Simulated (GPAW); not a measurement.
Entries from a set of simulations; values are calculated unless marked as measured.

Ballistic transport through a C chain with one Pt atom in line, cheap and dear. The cell holds 13 atoms: 12 C and 1 Pt. Cell: a = 9.000 Å, b = 9.000 Å, c = 17.711 Å, α = 90.0°, β = 90.0°, γ = 90.0°. Regions: left lead, 6 atoms (6 C); channel, 1 atom (1 Pt); right lead, 6 atoms (6 C). Vacuum lies along a and b. The structure is stacked along c, and the current runs across the ab planes. The calculation used GPAW LCAO, PAW setups; Landauer transmission from Green's functions with principal layers (ASE), zero bias (and 1 further level or step) in GPAW 26.7.0, with DZP basis, PBE, grid spacing 0.2 Å, smearing width 0.1 eV, energies (-2, 2, 0.05) eV, broadening 0.0001 eV, 1×1×4 SCF mesh, 22 k-points along the leads, period 5.12 Å, temperature 77 K, bias (0.1, 0.2, 0.5, 1, 1.5, 2) V in one of its runs. The conductance is 1.56 G₀. The transmission at the Fermi level, mean of the spins is 1.56 and the thermopower is about 0 (under 1.5 μV/K). It took 6 runs, 2.6 min in all on 1 thread of Arm Neoverse V2, shared host (the runs of this entry). In the dzp basis the junction conducts 1.56 G₀ at 77 K, with T = 1.56 a spin at the Fermi level; the szp basis reaches that conductance within 10 %. At the Fermi level two eigenchannels carry the current (0.78 and 0.78). The geometry was built from estimated bond lengths and not relaxed, so the numbers describe this model structure. The run had no spin polarisation, so a magnetic state, which chains and small molecules with open shells often have, wasn't tested. Spin-orbit coupling is left out, which matters for the heavy atoms here. The currents use the zero-bias T(E) throughout, which holds only while the bias is small against the distance to the nearest feature.

[Hosts, paths, dates, database ids (printed as entryN), source tags and the programs' standing remarks are cut or masked in the printed files.]
